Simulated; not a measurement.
# The potential step between two gates: 1T-PtSe2 under 1T-CaCl2, AB

Two oppositely charged gates put a neutral stack in a displacement field D. The voltage between them is D/ε₀ times an electrical distance, shorter than the real one because the stack screens.

Set-up. Plane waves with PAW datasets (the program's set soft_2), PBE-D3(BJ); isolated slab, charged sheets 6 Å from the outer atoms behind model barriers, atoms held. Voltages count from the uncharged case.

```
  run  D/ε₀ (V/nm)  step in an electron's potential, upper less lower gate (eV)
run 1       −3.619                                                       −4.340
run 2       −1.810                                                       −2.170
run 3        0.000                                                        0.000
run 4        1.810                                                        2.169
run 5        3.619                                                        4.336
run 6        5.428                                                            ?
```

**Question.** What value belongs in the row marked “?”, and how far can the other rows tell?

A least-squares line through the 5 rows shown has slope 1.1987 and intercept −0.0010; no row lies more than 0.001 eV off it. The size of the slope, 1.199 nm, is the electrical distance; the sheets are 2.063 nm apart, and screening reaches beyond the outer atoms. At 5.428 it gives 1.1987 × 5.428 + (−0.0010) = 6.506 eV, beyond the rows fitted. Rounding and scatter of the rows alone allow about ±0.002 eV there.

The run itself gives 6.498 eV: a miss of −0.008 eV, or 0.1 % of the value. Screening stays linear to within 1 % over this range.

Caveats: The gates are model sheets, not atoms. Spin-orbit coupling is left out, which changes the bands of elements this heavy.

Measured cost of this study's runs, whether or not they are used above (PBE-D3(BJ), CaPtSe2Cl2, 6 atoms, cutoff 420 eV), all on 4 threads of Arm Neoverse V1, shared host:

| run | k-mesh | runs | wall time |
| --- | --- | --- | --- |
| cell relaxation | 12×12×1 | 1 | 1.9 min |
| SCF, bands and DOS | 24×24×1 | 3 | 1.9 min each |
| SCF and bands | 24×24×1 | 3 | 1.8 min each |

[Logs are printed without paths, hosts, clocks, repeated set-up lines and the standing remarks that a program may print on its own settings, such as how far it seeks lower states.]
